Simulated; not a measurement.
# From contact to tunnelling in a linear Ni chain

Wanted: the passage from contact to tunnelling in a linear Ni chain.

Calculated with an electronic-structure code; DFT PBE, plane waves, PAW; relaxation of a chain's period, in the first sound run; inputs show where later runs differ.

### 1. The structure

The cell holds 1 atom: 1 Ni. Cell: a = 7.500 Å, b = 7.500 Å, c = 2.306 Å, α = 90.0°, β = 90.0°, γ = 90.0°. Vacuum lies along a and b. The structure's axis is c.

### 2. Relaxation of atoms and period

Band widths follow the bond lengths, so the chain is relaxed first. The atoms and the third cell vector are free; the box across stays fixed as vacuum. Moments are seeded so that a magnetic state can form if it lies lower. A Fermi-Dirac smearing is set since the result may be a metal. The pressure printed is a third of the stress's trace over the whole box, vacuum included; only the stress along the axis is relaxed.

The input, input.yaml:

```yaml
crystal:
  lattice:
    - [7.5, 0.0, 0.0]
    - [0.0, 7.5, 0.0]
    - [0.0, 0.0, 2.3064]
  atoms:
    - { symbol: Ni, position: [0.5, 0.5, 0.0], spin: 1.0 }
magnetization:
  spin_polarized: true
kpoints:
  mp_grid: { grid: [1, 1, 35] }
scf:
  occupations: { method: fermi_dirac, width: 0.05 }
hamiltonian:
  xc: pbe
relax:
  cell: { fix: [a, b, alpha, beta, gamma] }
  max_steps: 60
```

The run is started by

```console
dft run input.yaml --threads 4 --pin off --max-ram 8192MiB --backend cpu --events-out ev --progress --plain --runs-dir out
```

Numbers of over 12 decimals in the logs are rounded to 6 here.

The program printed:

```text
Engine: dft, aarch64-unknown-linux-gnu
Pseudopotentials: kind: paw
Pseudopotential: Ni, paw, valence charge 18, recommended cutoff 420 eV (normal), Ni.paw
Functional definition: PBE
  parameter kappa = 0.804
  parameter beta = 0.066725
  exchange = pbe_x(kappa = kappa, mu = beta*pi^2/3)
  correlation = pbe_c(beta = beta)
Crystal: 1 atoms, lattice volume = 129.735 Å³
Basis set: ecut = 420 eV, 2527 PW (Γ), exchange–correlation on 108×108×32 points (8 copies of the dense FFT grid, shifted against one another)
Bands: 14, of which v1, the nominal top of the filled ones, is band 9 counted from 1 (8 counted from 0)
Symmetry: 16 space group operations
Space group: P4/mmm (ITA 123), of the structure as read, at distance tolerance 5.1e-5 Å
Magnetic group: BNS 123.339 (UNI 999), of the structure as read, at distance tolerance 5.1e-5 Å
k-points: 18 of 35
Non-local potential: Ni, projectors of the file, l = 0: 3, l = 1: 2, l = 2: 3, l = 3: 1
PAW form: soft (Blöchl's): semilocal exchange-correlation on the pseudo side does not see the compensation charge
PAW one-centre angular grid: Ni, 590 points (default); XC on 64 Gauss nodes
Initial density: superposition of atomic densities (neutral atoms: chi_scale 0, normalization atom)
Starting moments: Σ|m| = 1 μB on 1 of 1 site
Initial wavefunctions: pseudopotential atomic-orbital guess
Functional: x = pbe(κ = 0.804, μ = 0.219515), c = pbe(β = 0.066725)
SCF iter   1: F=—  HF=-5835.688371 eV  |F-HF|=—  |Δ(HF+E_count)|=         —  Δρ=3.26e-2 (↑3.26e-2 ↓1.11e-2)  dr2=1.77e0  dr2_m=1.90e-1  M=1.238 μB ∫|m|=1.242 μB  β_m=0.30  ethr=3.10e-3  ⟨swp⟩=5.3  Hψ=2947  notcnv=0
Mixer restart at iter 1: flushing history
preconditioner: auto → LDOS  [metal: Δε(μ)=0.020 eV  Ē_g=6.635 eV  σ=0.050 eV  W_gap=0.10  n_scr=20 (ndim 8)  ℏωp=10.3 eV  f_vac=0.709  D(μ)=5.74/eV (n_scr^D=38)]
spin=Collinear: LDOS preconditioning applied to the charge; magnetization (m = ρ↑ − ρ↓) channel mixes plain (no charge-response kernel on spin).
SCF iter   2: F=—  HF=-5836.140544 eV  |F-HF|=—  |Δ(HF+E_count)|=   4.52e-1  Δρ=1.87e-2 (↑1.87e-2 ↓7.13e-3)  dr2=4.54e-1  dr2_m=1.37e-1  M=1.289 μB ∫|m|=1.296 μB  β_m=0.49  ethr=3.10e-3  ⟨swp⟩=2.3  Hψ=1143  notcnv=0  defer=8
SCF iter   3: F=—  HF=-5836.739192 eV  |F-HF|=—  |Δ(HF+E_count)|=   5.99e-1  Δρ=4.94e-3 (↑4.94e-3 ↓4.02e-3)  dr2=8.00e-2  dr2_m=4.51e-3  M=1.225 μB ∫|m|=1.256 μB  β_m=0.57  ethr=2.52e-3  ⟨swp⟩=2.9  Hψ=955  notcnv=0  defer=8
SCF iter   4: F=—  HF=-5836.880120 eV  |F-HF|=—  |Δ(HF+E_count)|=         —  Δρ=3.13e-3 (↑1.47e-3 ↓3.13e-3)  dr2=3.61e-3  dr2_m=5.74e-3  M=1.199 μB ∫|m|=1.233 μB  β_m=0.57  ethr=4.44e-4  ⟨swp⟩=2.7  Hψ=1026  notcnv=0  defer=8
Mixer restart at iter 4: flushing history
SCF iter   5: F=—  HF=-5836.892268 eV  |F-HF|=—  |Δ(HF+E_count)|=   1.21e-2  Δρ=1.80e-3 (↑1.15e-3 ↓1.80e-3)  dr2=7.09e-4  dr2_m=2.21e-3  M=1.196 μB ∫|m|=1.228 μB  β_m=0.79  ethr=2.01e-5  ⟨swp⟩=2.0  Hψ=947  notcnv=0  defer=8
SCF iter   6: F=—  HF=-5836.898437 eV  |F-HF|=—  |Δ(HF+E_count)|=   6.17e-3  Δρ=1.75e-3 (↑3.81e-4 ↓1.75e-3)  dr2=2.27e-3  dr2_m=7.51e-4  M=1.180 μB ∫|m|=1.210 μB  β_m=0.83  ethr=3.94e-6  ⟨swp⟩=2.0  Hψ=1027  notcnv=0  defer=10
SCF iter   7: F=—  HF=-5836.898624 eV  |F-HF|=—  |Δ(HF+E_count)|=   1.86e-4  Δρ=1.35e-3 (↑7.71e-5 ↓1.35e-3)  dr2=2.94e-4  dr2_m=5.58e-4  M=1.183 μB ∫|m|=1.212 μB  β_m=0.68  ethr=3.94e-6  ⟨swp⟩=2.1  Hψ=945  notcnv=0  defer=10
SCF iter   8: F=-5836.903317 eV  HF=-5836.901741 eV  |F-HF|=1.58e-3  |Δ(HF+E_count)|=   3.12e-3  Δρ=2.24e-3 (↑1.26e-4 ↓2.24e-3)  dr2=7.57e-4  dr2_m=1.55e-3  M=1.185 μB ∫|m|=1.214 μB  β_m=0.35  ethr=1.63e-6  ⟨swp⟩=2.0  Hψ=934  notcnv=0  defer=10
SCF iter   9: F=-5836.906213 eV  HF=-5836.905033 eV  |F-HF|=1.18e-3  |Δ(HF+E_count)|=   3.29e-3  Δρ=1.93e-3 (↑6.21e-5 ↓1.93e-3)  dr2=5.96e-4  dr2_m=1.16e-3  M=1.187 μB ∫|m|=1.218 μB  β_m=0.96  ethr=1.63e-6  ⟨swp⟩=2.0  Hψ=900  notcnv=0  defer=10
SCF iter  10: F=-5836.899981 eV  HF=-5836.899146 eV  |F-HF|=8.35e-4  |Δ(HF+E_count)|=   5.89e-3  Δρ=1.64e-3 (↑8.97e-5 ↓1.64e-3)  dr2=4.29e-4  dr2_m=8.05e-4  M=1.184 μB ∫|m|=1.213 μB  β_m=0.96  ethr=1.63e-6  ⟨swp⟩=2.0  Hψ=1078  notcnv=0  defer=10  recentre
SCF iter  11: F=-5836.907559 eV  HF=-5836.907537 eV  |F-HF|=2.13e-5  |Δ(HF+E_count)|=   8.39e-3  Δρ=3.52e-4 (↑3.79e-5 ↓3.52e-4)  dr2=3.39e-5  dr2_m=3.58e-5  M=1.192 μB ∫|m|=1.225 μB  β_m=0.97  ethr=1.63e-6  ⟨swp⟩=2.4  Hψ=1048  notcnv=0  defer=10
SCF iter  12: F=-5836.907084 eV  HF=-5836.906352 eV  |F-HF|=7.32e-4  |Δ(HF+E_count)|=   1.19e-3  Δρ=1.56e-3 (↑9.65e-6 ↓1.56e-3)  dr2=3.76e-4  dr2_m=7.25e-4  M=1.189 μB ∫|m|=1.221 μB  β_m=0.97  ethr=1.88e-7  ⟨swp⟩=2.5  Hψ=1219  notcnv=0  defer=10  recentre
SCF iter  13: F=-5836.905408 eV  HF=-5836.899144 eV  |F-HF|=6.26e-3  |Δ(HF+E_count)|=   7.21e-3  Δρ=4.53e-3 (↑4.09e-5 ↓4.53e-3)  dr2=3.18e-3  dr2_m=6.16e-3  M=1.196 μB ∫|m|=1.233 μB  β_m=0.97  ethr=1.88e-7  ⟨swp⟩=3.1  Hψ=1264  notcnv=0  defer=10  recentre
SCF iter  14: F=-5836.907573 eV  HF=-5836.907566 eV  |F-HF|=6.85e-6  |Δ(HF+E_count)|=   8.42e-3  Δρ=1.98e-4 (↑6.12e-6 ↓1.98e-4)  dr2=5.99e-6  dr2_m=1.19e-5  M=1.191 μB ∫|m|=1.224 μB  β_m=0.76  ethr=1.88e-7  ⟨swp⟩=3.0  Hψ=1457  notcnv=0  defer=10
SCF iter  15: F=-5836.907576 eV  HF=-5836.907575 eV  |F-HF|=9.78e-7  |Δ(HF+E_count)|=   8.83e-6  Δρ=5.81e-5 (↑1.71e-6 ↓5.81e-5)  dr2=6.05e-7  dr2_m=1.04e-6  M=1.192 μB ∫|m|=1.224 μB  β_m=0.87  ethr=3.33e-8  ⟨swp⟩=2.7  Hψ=831  notcnv=0  defer=10
SCF iter  16: F=-5836.907576 eV  HF=-5836.907576 eV  |F-HF|=1.38e-7  |Δ(HF+E_count)|=   9.60e-7  Δρ=2.28e-5 (↑1.29e-6 ↓2.28e-5)  dr2=9.28e-8  dr2_m=1.53e-7  M=1.192 μB ∫|m|=1.224 μB  β_m=0.94  ethr=3.36e-9  ⟨swp⟩=1.8  Hψ=547  notcnv=0  defer=10
SCF iter  17: F=-5836.907576 eV  HF=-5836.907576 eV  |F-HF|=1.63e-8  |Δ(HF+E_count)|=   1.90e-7  Δρ=7.65e-6 (↑8.08e-7 ↓7.65e-6)  dr2=1.13e-8  dr2_m=1.74e-8  M=1.192 μB ∫|m|=1.224 μB  β_m=0.74  ethr=5.16e-10  ⟨swp⟩=2.8  Hψ=858  notcnv=0  defer=10
SCF iter  18: F=-5836.907576 eV  HF=-5836.907576 eV  |F-HF|=2.39e-9  |Δ(HF+E_count)|=   3.04e-8  Δρ=4.82e-6 (↑3.28e-7 ↓4.82e-6)  dr2=5.19e-9  dr2_m=7.23e-9  M=1.192 μB ∫|m|=1.224 μB  ethr=6.28e-11  ⟨swp⟩=1.7  Hψ=1616  notcnv=0
at 2 of the mixer's solves, the last at iteration 8, it left a direction of its history that read negative out of its fit and stepped the other way along it
SCF 1 converged in 18 iterations: F = -5836.907576 eV  dr2 = 5.19e-9
  greatest PAW one-centre occupation: 1.002 electrons in one spin orbital (limit 2), on the Ni atom at site 0 (counted from 0), in its partial waves of l = 1
[...]
SCF iter   6: F=—  HF=-5836.955575 eV  |F-HF|=—  |Δ(HF+E_count)|=   1.52e-5  Δρ=1.22e-4 (↑4.17e-5 ↓1.22e-4)  dr2=1.73e-5  dr2_m=2.68e-6  M=1.141 μB ∫|m|=1.182 μB  β_m=0.80  ethr=7.10e-8  ⟨swp⟩=2.1  Hψ=646  notcnv=0
SCF iter   7: F=—  HF=-5836.955578 eV  |F-HF|=—  |Δ(HF+E_count)|=   2.42e-6  Δρ=3.24e-5 (↑1.01e-5 ↓3.24e-5)  dr2=9.85e-7  dr2_m=2.23e-7  M=1.140 μB ∫|m|=1.182 μB  β_m=0.80  ethr=7.10e-8  ⟨swp⟩=2.1  Hψ=690  notcnv=0
SCF iter   8: F=—  HF=-5836.955578 eV  |F-HF|=—  |Δ(HF+E_count)|=   2.79e-7  Δρ=4.77e-6 (↑2.41e-6 ↓4.77e-6)  dr2=8.00e-9  dr2_m=8.61e-9  M=1.140 μB ∫|m|=1.182 μB  β_m=0.90  ethr=5.47e-9  ⟨swp⟩=2.9  Hψ=993  notcnv=0
SCF iter   9: F=-5836.955578 eV  HF=-5836.955578 eV  |F-HF|=9.84e-10  |Δ(HF+E_count)|=   9.71e-9  Δρ=1.32e-6 (↑3.63e-7 ↓1.32e-6)  dr2=1.58e-9  dr2_m=5.57e-10  M=1.140 μB ∫|m|=1.182 μB  ethr=4.44e-11  ⟨swp⟩=2.8  Hψ=1894  notcnv=0
SCF 3 converged in 9 iterations: F = -5836.955578 eV  dr2 = 1.58e-9
relax step   3: F+E_penalty+E_count = -5836.95557788 eV  Δ(F+E_penalty+E_count) = -2.090e-2 eV  max|allowed force component| = 0.000e0 eV/Å  Δτ_max = 0.0000 Å  P = +0.158 GPa  Ω = 120.984 Å³  energy of the carried Pulay correction = +4.844e-4 eV  fix = [a, b, alpha, beta, gamma]  reactions: a -0.119, b -0.119 GPa  (9 SCF iters, dr2 threshold 1.00e-7 eV, accepted)
[...]
relax step   4: F+E_penalty+E_count = -5836.95913545 eV  Δ(F+E_penalty+E_count) = -3.558e-3 eV  max|allowed force component| = 0.000e0 eV/Å  Δτ_max = 0.0000 Å  P = -0.072 GPa  Ω = 122.615 Å³  energy of the carried Pulay correction = +3.928e-4 eV  fix = [a, b, alpha, beta, gamma]  reactions: a -0.119, b -0.119 GPa  (8 SCF iters, dr2 threshold 1.00e-7 eV, accepted)
Basis set: ecut = 420 eV, 2431 PW (Γ), exchange–correlation on 108×108×30 points (8 copies of the dense FFT grid, shifted against one another)
Initial wavefunctions: pseudopotential atomic-orbital guess (no wavefunctions were taken with the density)
iter 1 solved again at ethr=1.67e-7 eV; its pass at ethr=3.10e-3 eV (dr2=3.01e-5 eV) is discarded
SCF iter   1: F=—  HF=-5836.958609 eV  |F-HF|=—  |Δ(HF+E_count)|=         —  Δρ=1.02e-4 (↑3.48e-5 ↓1.02e-4)  dr2=1.23e-5  dr2_m=1.92e-6  M=1.158 μB ∫|m|=1.195 μB  β_m=0.65  ethr=1.67e-7  ⟨swp⟩=3.0  Hψ=4265  notcnv=0
preconditioner: auto → LDOS  [metal: Δε(μ)=0.048 eV  Ē_g=6.867 eV  σ=0.050 eV  W_gap=0.24  n_scr=8 (ndim 8)  ℏωp=10.6 eV  f_vac=0.740  D(μ)=2.55/eV (n_scr^D=20)]
spin=Collinear: LDOS preconditioning applied to the charge; magnetization (m = ρ↑ − ρ↓) channel mixes plain (no charge-response kernel on spin).
SCF iter   2: F=—  HF=-5836.958607 eV  |F-HF|=—  |Δ(HF+E_count)|=   1.73e-6  Δρ=5.09e-5 (↑5.09e-5 ↓4.53e-5)  dr2=8.20e-6  dr2_m=1.60e-8  M=1.157 μB ∫|m|=1.194 μB  β_m=0.57  ethr=6.83e-8  ⟨swp⟩=2.1  Hψ=806  notcnv=0
SCF iter   3: F=—  HF=-5836.958605 eV  |F-HF|=—  |Δ(HF+E_count)|=   2.05e-6  Δρ=3.28e-5 (↑1.74e-5 ↓3.28e-5)  dr2=5.34e-7  dr2_m=5.36e-7  M=1.157 μB ∫|m|=1.194 μB  β_m=0.57  ethr=4.56e-8  ⟨swp⟩=2.3  Hψ=656  notcnv=0
SCF iter   4: F=—  HF=-5836.958606 eV  |F-HF|=—  |Δ(HF+E_count)|=   7.76e-7  Δρ=2.31e-5 (↑2.31e-5 ↓7.49e-6)  dr2=7.65e-7  dr2_m=1.06e-7  M=1.157 μB ∫|m|=1.194 μB  β_m=0.60  ethr=2.97e-9  ⟨swp⟩=2.0  Hψ=899  notcnv=0
SCF iter   5: F=—  HF=-5836.958606 eV  |F-HF|=—  |Δ(HF+E_count)|=   5.07e-7  Δρ=1.19e-5 (↑1.19e-5 ↓4.55e-6)  dr2=2.09e-7  dr2_m=3.01e-8  M=1.157 μB ∫|m|=1.194 μB  β_m=0.80  ethr=2.97e-9  ⟨swp⟩=1.7  Hψ=584  notcnv=0
SCF iter   6: F=—  HF=-5836.958606 eV  |F-HF|=—  |Δ(HF+E_count)|=   1.37e-8  Δρ=3.72e-6 (↑3.72e-6 ↓1.45e-6)  dr2=2.28e-8  dr2_m=2.17e-9  M=1.157 μB ∫|m|=1.194 μB  β_m=0.59  ethr=1.16e-9  ⟨swp⟩=1.6  Hψ=547  notcnv=0
SCF iter   7: F=—  HF=-5836.958606 eV  |F-HF|=—  |Δ(HF+E_count)|=   2.01e-8  Δρ=5.17e-7 (↑3.41e-7 ↓5.17e-7)  dr2=4.07e-10  dr2_m=6.24e-11  M=1.157 μB ∫|m|=1.194 μB  β_m=0.79  ethr=1.27e-10  ⟨swp⟩=2.1  Hψ=625  notcnv=0
SCF iter   8: F=—  HF=-5836.958606 eV  |F-HF|=—  |Δ(HF+E_count)|=   1.61e-8  Δρ=2.00e-7 (↑2.00e-7 ↓1.32e-7)  dr2=5.63e-11  dr2_m=8.93e-12  M=1.157 μB ∫|m|=1.194 μB  β_m=0.70  ethr=2.26e-12  ⟨swp⟩=2.1  Hψ=701  notcnv=0
SCF iter   9: F=—  HF=-5836.958606 eV  |F-HF|=—  |Δ(HF+E_count)|=  8.19e-12  Δρ=1.09e-7 (↑2.82e-8 ↓1.09e-7)  dr2=2.47e-12  dr2_m=4.14e-12  M=1.157 μB ∫|m|=1.194 μB  β_m=0.85  ethr=1.00e-12  ⟨swp⟩=1.6  Hψ=525  notcnv=0
SCF iter  10: F=—  HF=-5836.958606 eV  |F-HF|=—  |Δ(HF+E_count)|=  7.28e-12  Δρ=6.10e-8 (↑1.39e-8 ↓6.10e-8)  dr2=7.49e-13  dr2_m=1.36e-12  M=1.157 μB ∫|m|=1.194 μB  β_m=0.93  ethr=1.00e-12  ⟨swp⟩=1.2  Hψ=510  notcnv=0
SCF iter  11: F=-5836.958606 eV  HF=-5836.958606 eV  |F-HF|=1.82e-12  |Δ(HF+E_count)|=  7.28e-12  Δρ=1.07e-7 (↑1.60e-8 ↓1.07e-7)  dr2=7.05e-12  dr2_m=3.36e-12  M=1.157 μB ∫|m|=1.194 μB  ethr=1.00e-12  ⟨swp⟩=3.6  Hψ=1844  notcnv=0
SCF 5 converged in 11 iterations: F = -5836.958606 eV  dr2 = 7.05e-12
relax step   5: F+E_penalty+E_count = -5836.95860603 eV  Δ(F+E_penalty+E_count) = +5.294e-4 eV  max|allowed force component| = 0.000e0 eV/Å  Δτ_max = 0.0000 Å  P = -0.070 GPa  Ω = 122.615 Å³  fix = [a, b, alpha, beta, gamma]  reactions: a -0.117, b -0.117 GPa  stress off target by 2.52e-2 GPa on what of the cell is left free  SCF on the basis re-selected at this cell (its energy is not comparable with the rows above)  (11 SCF iters)
basis re-selected at this cell: Δ(F+E_penalty+E_count) = +5.294e-4 eV, ΔP = +0.002 GPa vs the last step (what re-selecting the basis moved, of the pressure what is left beyond the Pulay correction that the steps carried, after the strain that the cell walked since its last selection, with what the two solves' SCF thresholds leave and, on support functions, any second-order correction that the steps lacked; it is no measure of the basis error at this ecutwfc). The dense FFT grid was sized anew with the basis: this SCF ran on 54×54×15 points, the steps before it on 54×54×16, so part of this shift can come from that change (see relax.cell in the input reference). [rest of the remark cut]
SCF converged after 11 iterations
Magnetization: 1.1566 μB (9.5783 up, 8.4217 down)
Absolute magnetization: 1.1937 μB (∫|ρ↑−ρ↓|, with the PAW one-centre terms)
Spin contamination: 0.0077 ħ² per cell (⟨S²⟩ above its minimum at these occupations)
Per-site moments (μB) at R_I (Å): [(1.111399, 0.899180)]
Free energy (F): -5836.958606 eV
Harris-Foulkes:  -5836.958606 eV  (|F-HF|=1.82e-12)
Internal energy: -5836.936977 eV  (E = F + TS)
E sigma→0 (E₀):  -5836.947791 eV
Entropy (-TS):   -0.021629 eV (-21.629 meV/atom)
Fermi energy:    -2.877176 eV
--- Per-component energies (eV) ---
  E_band       = -649.893661
  E_kinetic    = 280.133497
  E_local      = -8338.552808  (includes V_loc(G=0)·N_el)
  E_nonlocal   = 644.447618
  E_hartree    = 3702.675975
  E_xc         = -80.639743
  E_vxc        = -103.546106  (∫ρ·V_xc dr)
  E_paw        = -1636.616103  (= ΣΔE_a)
  E_vpaw       = -537.728600  (= ΣTr[D̂ρ^β])
  E_aug_tail   = 0.000532  (compensation charges beyond the density's cutoff)
  E_ewald      = -408.385944
  E_smearing   = -0.021629  (= −TS)
  E_closure    = 0.000000  (closes the sum)
  Σ components = -5836.958606   (vs F -5836.958606, Δ=0.00e0)
--- Forces (eV/Å), atoms counted from 1 ---
  atom   1  Ni     0.00000000     0.00000000     0.00000000
  max |Σ_I F_I| component: 1.77e-28 eV/Å
--- Stress (GPa, compression-positive) ---
       -0.117445       0.000000       0.000000
        0.000000      -0.117445       0.000000
        0.000000       0.000000       0.025201
  P = ⅓ Tr σ = -0.0699 GPa (-0.699 kbar)
--- Relaxed structure (4 steps of the walk, 4 accepted, 1 SCFs on fresh bases) ---
  F+E_penalty+E_count = -5836.95860603 eV   max|allowed force component| = 0.000e0 eV/Å   (the final SCF, on the basis selected at the relaxed cell)
  cell:  # Å, volume = 122.6154 Å³
    - [7.5, 0.0, 0.0]
    - [0.0, 7.5, 0.0]
    - [0.0, 0.0, 2.179829]
  atoms:
    - { symbol: Ni, position: [0.5, 0.5, 0.0] }
```

Elapsed: 13 s, on 4 threads of Arm Neoverse N1, shared host; peak memory 0.42 GiB.

The steps of the relaxation:

| step | energy less that of the first step (eV) | largest force component (eV/Å) | pressure (GPa) | volume (Å³) |
| --- | --- | --- | --- | --- |
| 1 | 0.0000 | 0.0000 | -0.78 | 129.73 |
| 2 | -0.0271 | 0.0000 | -0.60 | 127.39 |
| 3 | -0.0480 | 0.0000 | 0.16 | 120.98 |
| 4 | -0.0516 | 0.0000 | -0.07 | 122.62 |
| 5* | -0.0510 | 0.0000 | -0.07 | 122.62 |

Relaxation steps marked * repeat the geometry before them on a plane-wave basis chosen anew for their cell, so energy and pressure can jump there.

| cell as run | before | after | change |
| --- | --- | --- | --- |
| c (Å) | 2.306 | 2.180 | -5.5 % |

The relaxed structure:

```xyz
1
Lattice="7.5000 0.0000 0.0000 0.0000 7.5000 0.0000 0.0000 0.0000 2.1798" Properties=species:S:1:pos:R:3
Ni    3.7500    3.7500    0.0000
```

This step gave:

| Item | Value |
| --- | --- |
| energy at zero smearing | -5836.9478 eV |
| total moment | 1.157 μB |
| absolute moment | 1.194 μB |
| cell length along the wire | 2.180 Å |

Site moment by atom:

| atom | site moment (μB) |
| --- | --- |
| Ni1 | 1.11 |

The cell's length comes to 2.180 Å with an absolute moment of 1.19 μB a cell.

(Continued in part 2 of 4.)

[Logs are printed without paths, hosts, clocks, repeated set-up lines and the standing remarks that a program may print on its own settings, such as how far it seeks lower states.]

[Hosts, paths, dates, database ids (printed as entryN), source tags and the programs' standing remarks are cut or masked in the printed files.]
